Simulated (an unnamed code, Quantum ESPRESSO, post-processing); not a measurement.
# 2H-TiCl2, 1 layer in a field-effect set-up, part 4 of 7

Aim: where the induced charge goes and how the bands change when 2H-TiCl2, 1 layer is doped by a gate.

Quantum ESPRESSO 7.5; plane-wave DFT, PBEsol, GBRV ultrasoft pseudopotentials; geometry by the unnamed code with PAW datasets.

So far. Step 3 (SCF with pw.x: neutral sheet, no gate): The run needed 21 iterations to bring the estimated error under 1e-07 Ry. Step 6 (Band structure: neutral sheet, no gate): Along this path the valence top lies at K and the conduction bottom between K and Γ.

## (7) SCF with pw.x: charge -0.0395 e against a gate

gate = .true. adds a charged plate at zgate that balances tot_charge; a barrier (block_1 to block_2, block_height) keeps the electrons off it, and dipfield leaves the far side free of field. Negative tot_charge adds electrons. The total energies that the log prints beside a gate are not used here.

The input, g1.in:

```
&control
  prefix = 'g1'
  outdir = './out'
  pseudo_dir = './pseudo'
  calculation = 'scf'
  tprnfor = .true.
  tefield = .true.
  dipfield = .true.
  gate = .true.
/
&system
  ibrav = 0
  nat = 3
  ntyp = 2
  ecutwfc = 40
  ecutrho = 200
  occupations = 'smearing'
  smearing = 'fd'
  degauss = 0.004
  edir = 3
  emaxpos = 0.217081
  eopreg = 0.01
  eamp = 0.0
  zgate = 0.229081
  block = .true.
  block_1 = 0.150088
  block_2 = 0.308074
  block_height = 2.0
  tot_charge = -0.0395
  nbnd = 19
/
&electrons
  conv_thr = 1e-07
  mixing_beta = 0.4
  electron_maxstep = 120
  mixing_mode = 'local-TF'
  startingpot = 'file'
/
ATOMIC_SPECIES
  Cl  35.4500  cl_pbesol_v1.4.uspp.F.UPF
  Ti  47.8670  ti_pbesol_v1.4.uspp.F.UPF
CELL_PARAMETERS angstrom
  3.27674852667764 0.00000000000000 0.00000000000000
  -1.63837426333882 2.83774746591607 0.00000000000000
  0.00000000000000 0.00000000000000 25.31856245310000
ATOMIC_POSITIONS crystal
  Cl  0.333333333333 0.666666666667 0.437464339022
  Ti  0.000000000000 -0.000000000000 0.499999983291
  Cl  0.333333333333 0.666666666667 0.562535677687
K_POINTS automatic
  12 12 1 0 0 0
```

Started as:

```bash
> cp -r out/g0.save out/g1.save
> OMP_NUM_THREADS=1 mpirun -n 4 pw.x -nk 4 -in g1.in > g1.out
```

Output:

```text
[banner, memory and clock lines left out]
Program PWSCF v.7.5 starts
[citation notice left out]

[...]
Message from routine setup:
[...]
bravais-lattice index     =            0
     lattice parameter (alat)  =       6.1922  a.u.
     unit-cell volume          =    1588.7388 (a.u.)^3
     number of atoms/cell      =            3
     number of atomic types    =            2
     number of electrons       =        26.04
     number of Kohn-Sham states=           19
     kinetic-energy cutoff     =      40.0000  Ry
     charge density cutoff     =     200.0000  Ry
     scf convergence threshold =      1.0E-07
     mixing beta               =       0.4000
     number of iterations used =            8  local-TF  mixing
     Exchange-correlation= SLA  PW   PSX  PSC
                           (   1   4  10   8   0   0   0)

[...]
PseudoPot. # 1 for Cl read from file:
     ./pseudo/cl_pbesol_v1.4.uspp.F.UPF
     Pseudo is Ultrasoft + core correction, Zval =  7.0
     Generated by new atomic code, or converted to UPF format
     Using radial grid of  909 points,  6 beta functions with:
                l(1) =   0
                l(2) =   0
                l(3) =   1
                l(4) =   1
                l(5) =   2
                l(6) =   2
     Q(r) pseudized with  8 coefficients,  rinner =    1.300   1.300   1.300
                                                       1.300   1.300

     PseudoPot. # 2 for Ti read from file:
     ./pseudo/ti_pbesol_v1.4.uspp.F.UPF
     Pseudo is Ultrasoft + core correction, Zval = 12.0
     Generated by new atomic code, or converted to UPF format
     Using radial grid of  851 points,  6 beta functions with:
                l(1) =   0
                l(2) =   0
                l(3) =   1
                l(4) =   1
                l(5) =   2
                l(6) =   2
     Q(r) pseudized with  6 coefficients,  rinner =    1.000   1.000   1.000
                                                       1.000   1.000

     atomic species   valence    mass     pseudopotential
     Cl                7.00    35.45000     Cl( 1.00)
     Ti               12.00    47.86700     Ti( 1.00)

      6 Sym. Ops. (no inversion) found

                                    s                        frac. trans.

      isym =  1     identity

 cryst.   s( 1) = (     1          0          0      )
                  (     0          1          0      )
                  (     0          0          1      )

 cart.    s( 1) = (  1.0000000  0.0000000  0.0000000 )
                  (  0.0000000  1.0000000  0.0000000 )
                  (  0.0000000  0.0000000  1.0000000 )

      isym =  2     120 deg rotation - cryst. axis [0,0,1]

 cryst.   s( 2) = (     0          1          0      )
                  (    -1         -1          0      )
                  (     0          0          1      )

 cart.    s( 2) = ( -0.5000000 -0.8660254  0.0000000 )
                  (  0.8660254 -0.5000000  0.0000000 )
                  (  0.0000000  0.0000000  1.0000000 )

      isym =  3     120 deg rotation - cryst. axis [0,0,-1]

 cryst.   s( 3) = (    -1         -1          0      )
                  (     1          0          0      )
                  (     0          0          1      )

 cart.    s( 3) = ( -0.5000000  0.8660254  0.0000000 )
                  ( -0.8660254 -0.5000000  0.0000000 )
                  (  0.0000000  0.0000000  1.0000000 )

      isym =  4     inv. 180 deg rotation - cart. axis [1,0,0]

 cryst.   s( 4) = (    -1          0          0      )
                  (     1          1          0      )
                  (     0          0          1      )

 cart.    s( 4) = ( -1.0000000  0.0000000  0.0000000 )
                  (  0.0000000  1.0000000  0.0000000 )
                  (  0.0000000  0.0000000  1.0000000 )

      isym =  5     inv. 180 deg rotation - cryst. axis [0,1,0]

 cryst.   s( 5) = (     1          1          0      )
                  (     0         -1          0      )
                  (     0          0          1      )

 cart.    s( 5) = (  0.5000000  0.8660254  0.0000000 )
                  (  0.8660254 -0.5000000  0.0000000 )
                  (  0.0000000  0.0000000  1.0000000 )

      isym =  6     inv. 180 deg rotation - cryst. axis [1,1,0]

 cryst.   s( 6) = (     0         -1          0      )
                  (    -1          0          0      )
                  (     0          0          1      )

 cart.    s( 6) = (  0.5000000 -0.8660254  0.0000000 )
                  ( -0.8660254 -0.5000000  0.0000000 )
                  (  0.0000000  0.0000000  1.0000000 )

[...]
number of k points=    19  Fermi-Dirac smearing, width (Ry)=  0.0040
[...]
Dense  grid:    75695 G-vectors     FFT dimensions: (  27,  27, 216)

     Smooth grid:    54385 G-vectors     FFT dimensions: (  25,  25, 200)

     Adding charged plate to compensate the charge of the system - add_gatefield
     see PRB 89, 245406 (2014), works only for 2D systems perpendicular to z
                                i.e. 3rd lattice vector is (0,0,c)

        prefactor of the potential in [Ha a.u.]:    -0.007474
               position of the gate within cell:     0.22908
         ion-gate + gate-gate contribution to the total energy:    -3.629117
                         gate-gate contribution:     0.002354

[...]
negative rho (up, down):  3.846E-02 0.000E+00

[...]
Dipole               -0.2896 Ry au,         -0.7360 Debye
[...]
total energy              =    -189.00718003 Ry
     estimated scf accuracy    <       0.00024781 Ry

     iteration #  6     ecut=    40.00 Ry     beta= 0.40
[...]
[...]
------------------
[...]
negative rho (up, down):  3.637E-02 0.000E+00

[...]
Dipole               -0.2847 Ry au,         -0.7236 Debye
[...]
total energy              =    -189.00710682 Ry
     estimated scf accuracy    <       0.00011971 Ry

[...]
iteration # 11     ecut=    40.00 Ry     beta= 0.40
[...]
[...]
------------------
[...]
negative rho (up, down):  3.405E-02 0.000E+00

[...]
Dipole               -0.3374 Ry au,         -0.8576 Debye
[...]
total energy              =    -189.00702166 Ry
     estimated scf accuracy    <       0.00000446 Ry

     iteration # 12     ecut=    40.00 Ry     beta= 0.40
[...]
[...]
------------------
[...]
negative rho (up, down):  3.393E-02 0.000E+00

[...]
Dipole               -0.3404 Ry au,         -0.8652 Debye
[...]
total energy              =    -189.00702192 Ry
     estimated scf accuracy    <       0.00000171 Ry

     iteration # 13     ecut=    40.00 Ry     beta= 0.40
[...]
[...]
------------------
[...]
negative rho (up, down):  3.386E-02 0.000E+00

[...]
Dipole               -0.3408 Ry au,         -0.8661 Debye
[...]
total energy              =    -189.00702202 Ry
     estimated scf accuracy    <       0.00000027 Ry

     iteration # 14     ecut=    40.00 Ry     beta= 0.40
[...]
[...]
------------------
[...]
negative rho (up, down):  3.383E-02 0.000E+00

[...]
Dipole               -0.3400 Ry au,         -0.8642 Debye
[...]
End of self-consistent calculation

          k = 0.0000 0.0000 0.0000 (  6817 PWs)   bands (ev):

   -58.0184 -34.5116 -34.2744 -34.2744 -18.6083 -17.9648  -7.9939  -5.5811
    -4.8878  -4.8878  -4.4851  -4.4851  -0.9565   0.2647   0.2647   0.4916
     0.4916   2.1625   2.8303

     occupation numbers
     1.0000   1.0000   1.0000   1.0000   1.0000   1.0000   1.0000   1.0000
     1.0000   1.0000   1.0000   1.0000   1.0000   0.0260   0.0260   0.0004
     0.0004   0.0000   0.0000

          k = 0.0000 0.0962 0.0000 (  6819 PWs)   bands (ev):

   -58.0170 -34.5086 -34.2880 -34.2774 -18.5500 -17.9298  -7.9191  -5.6036
    -5.1843  -4.8995  -4.6958  -4.5750  -0.9818   0.2208   0.2874   0.4781
     0.5793   2.4613   2.9758

     occupation numbers
     1.0000   1.0000   1.0000   1.0000   1.0000   1.0000   1.0000   1.0000
     1.0000   1.0000   1.0000   1.0000   1.0000   0.0564   0.0173   0.0005
     0.0001   0.0000   0.0000

[...]
the Fermi energy is     0.0674 ev

!    total energy              =    -189.00702205 Ry
     estimated scf accuracy    <       0.00000010 Ry
     smearing contrib. (-TS)   =      -0.00059618 Ry
     internal energy E=F+TS    =    -189.00642587 Ry

     The total energy is F=E-TS. E is the sum of the following terms:
     one-electron contribution =   -1450.43887674 Ry
     hartree contribution      =     726.30510117 Ry
     xc contribution           =     -36.70602514 Ry
     ewald contribution        =     575.46157716 Ry
     electric field correction =       0.00091443 Ry
     gate field correction     =      -3.62911674 Ry

     convergence has been achieved in  14 iterations

     negative rho (up, down):  3.383E-02 0.000E+00

     Forces acting on atoms (cartesian axes, Ry/au):

     atom    1 type  1   force =     0.00000000    0.00000000    0.00955427
     atom    2 type  2   force =     0.00000000    0.00000000    0.00367848
     atom    3 type  1   force =     0.00000000    0.00000000   -0.01323275
     The non-local contrib.  to forces
     atom    1 type  1   force =     0.00000000    0.00000000    0.20621178
     atom    2 type  2   force =     0.00000000    0.00000000   -0.00604290
     atom    3 type  1   force =     0.00000000    0.00000000   -0.22846882
     The ionic contribution  to forces
     atom    1 type  1   force =     0.00000000   -0.00000000  -39.29697401
     atom    2 type  2   force =    -0.00000000    0.00000000   -0.00000329
     atom    3 type  1   force =     0.00000000   -0.00000000   39.29697730
     The local contribution  to forces
     atom    1 type  1   force =     0.00000000   -0.00000000   39.00317318
     atom    2 type  2   force =     0.00000000    0.00000000   -0.13709427
     atom    3 type  1   force =     0.00000000   -0.00000000  -39.15711365
     The core correction contribution to forces
     atom    1 type  1   force =    -0.00000000    0.00000000   -0.00262888
     atom    2 type  2   force =     0.00000000    0.00000000   -0.00043958
     atom    3 type  1   force =    -0.00000000    0.00000000    0.00305807
     The Hubbard contrib.    to forces
     atom    1 type  1   force =     0.00000000    0.00000000    0.00000000
     atom    2 type  2   force =     0.00000000    0.00000000    0.00000000
     atom    3 type  1   force =     0.00000000    0.00000000    0.00000000
     The SCF correction term to forces
     atom    1 type  1   force =     0.00000000   -0.00000000    0.00102318
     atom    2 type  2   force =    -0.00000010    0.00000000    0.00045912
     atom    3 type  1   force =    -0.00000000    0.00000000   -0.00026017

     Gate contribution to forces:
     atom    1 type  1   force =     0.00000000   -0.00000000    0.06102851
     atom    2 type  2   force =     0.00000000   -0.00000000    0.08218503
     atom    3 type  1   force =     0.00000000   -0.00000000    0.03485402

     Total force =     0.016731     Total SCF correction =     0.001151

[...]
```

Numbers from this step:

```
Fermi energy : 0.0674 eV
```

Routines nest. By routine:

```tsv
routine	calls
PWSCF	1
electrons	1
c_bands	14
cegterg	70
h_psi	567
fftw	9358
vloc_psi	567
mix_rho	14
sum_band	14
ffts	1628
addusdens	14
newd	15
sum_band:loo	14
v_of_rho	15
```

The run needed 14 iterations to bring the estimated error under 1e-07 Ry.

## (8) Valence density

The input, g1.rho.in:

```
&inputpp
  prefix = 'g1'
  outdir = './out'
  filplot = 'g1.rho.dat'
  plot_num = 0
/
```

Started as:

```bash
> OMP_NUM_THREADS=1 mpirun -n 4 pp.x -in g1.rho.in > g1.rho.out
```

Numbers from this step:

| Property | Result |
| --- | --- |
| electrons by integration | 26.04 e |

The density integrates to 26.039 electrons, as the 26.04 of the input ask.

## (9) Electrostatic potential

The potential should show the barrier, the kink at the plate, the step of the dipole correction and a flat far side.

The input, g1.pot.in:

```
&inputpp
  prefix = 'g1'
  outdir = './out'
  filplot = 'g1.pot.dat'
  plot_num = 11
/
```

Started as:

```bash
> OMP_NUM_THREADS=1 mpirun -n 4 pp.x -in g1.pot.in > g1.pot.out
```

Output:

```text
[banner, memory and clock lines left out]
Program POST-PROC v.7.5 starts
[citation notice left out]

[...]
./out/g1.save/

[...]
negative rho (up, down):  3.383E-02 0.000E+00

     Adding external electric field

     Computed dipole along edir(3) :
        Dipole               -0.3400 Ry au,         -0.8642 Debye
        Dipole field         -0.0027 Ry au,

        Potential amp.        0.2548 Ry
        Total length         47.3667 bohr

     Calling punch_plot, plot_num =  11

     Adding external electric field

     Computed dipole along edir(3) :
        Dipole               -0.3400 Ry au,         -0.8642 Debye
        Dipole field         -0.0027 Ry au,

        Potential amp.        0.2548 Ry
        Total length         47.3667 bohr

     Writing data to file  g1.pot.dat
     Message from routine chdens:
     namelist plot not found or invalid, exiting
```

Electrostatic potential energy of an electron, with the sawtooth; zero at the Fermi level. The potential energy, planar mean by z:

```tsv
z (Å)	potential energy, planar mean (eV)
0.0	3.49
0.5	3.49
1.0	3.49
1.5	3.49
2.0	3.49
2.5	3.49
3.0	3.49
3.5	3.49
4.0	24.3
4.5	30.7
5.0	30.7
5.5	30.5
6.0	27.4
6.5	27.7
7.0	28.1
7.5	28.5
8.0	1.68
8.5	2.06
9.0	2.40
9.5	2.58
10.0	1.84
10.5	-3.59
11.0	-16.2
11.5	-9.57
12.0	-6.99
12.5	-15.7
13.0	-12.8
13.5	-5.52
14.0	-13.8
14.5	-12.4
15.0	-0.181
15.5	2.83
16.0	3.37
16.5	3.47
17.0	3.49
17.5	3.49
18.0	3.49
18.5	3.49
19.0	3.49
19.5	3.49
20.0	3.49
20.5	3.49
21.0	3.49
21.5	3.49
22.0	3.49
22.5	3.49
23.0	3.49
23.5	3.49
24.0	3.49
24.5	3.49
25.0	3.49
```

## (10) Induced charge

Table of planar mean by z:

z (Å), planar mean (e/Å³) and a bar from the least value:
```
      5.5    0.00000 #######
      6.0    0.00000 #######
      6.5    0.00000 #######
      7.0    0.00000 #######
      7.5   -0.00001 #######
      8.0    0.00002 ########
      8.5    0.00014 #########
      9.0    0.00049 ############
      9.5    0.00134 ###################
     10.0    0.00266 ##############################
     10.5    0.00228 ###########################
     11.0    0.00112 #################
     11.5   -0.00012 ######
     12.0   -0.00087 
     12.5    0.00131 ###################
     13.0    0.00009 ########
     13.5   -0.00006 #######
     14.0   -0.00005 #######
     14.5    0.00004 ########
     15.0   -0.00003 #######
     15.5    0.00001 ########
     16.0    0.00002 ########
     16.5    0.00001 ########
     17.0    0.00001 #######
     17.5    0.00000 #######
     18.0    0.00000 #######
     18.5    0.00000 #######
     19.0    0.00000 #######
```

Table of running integral, electrons below z by z:

```tsv
z (Å)	running integral, electrons below z (e/Å²)
6	-2.1e-7
7	-2.2e-6
8	-6.1e-6
9	2.0e-4
10	0.00176
11	0.00382
12	0.00363
13	0.00427
14	0.00422
15	0.00422
16	0.00423
17	0.00424
18	0.00425
19	0.00425
20	0.00425
21	0.00425
22	0.00425
23	0.00425
24	0.00425
25	0.00425
```

(Continued in part 5 of 7.)

[Logs are printed without paths, hosts, clocks, repeated set-up lines and the standing remarks that a program may print on its own settings, such as how far it seeks lower states.]

[Hosts, paths, dates, database ids (printed as entryN), source tags and the programs' standing remarks are cut or masked in the printed files.]

[Maps of the electrostatic potential energy from the unnamed code leave out the sawtooth potential of an applied field or a dipole correction, so their vacuum need not be flat; planar profiles and work functions include it.]
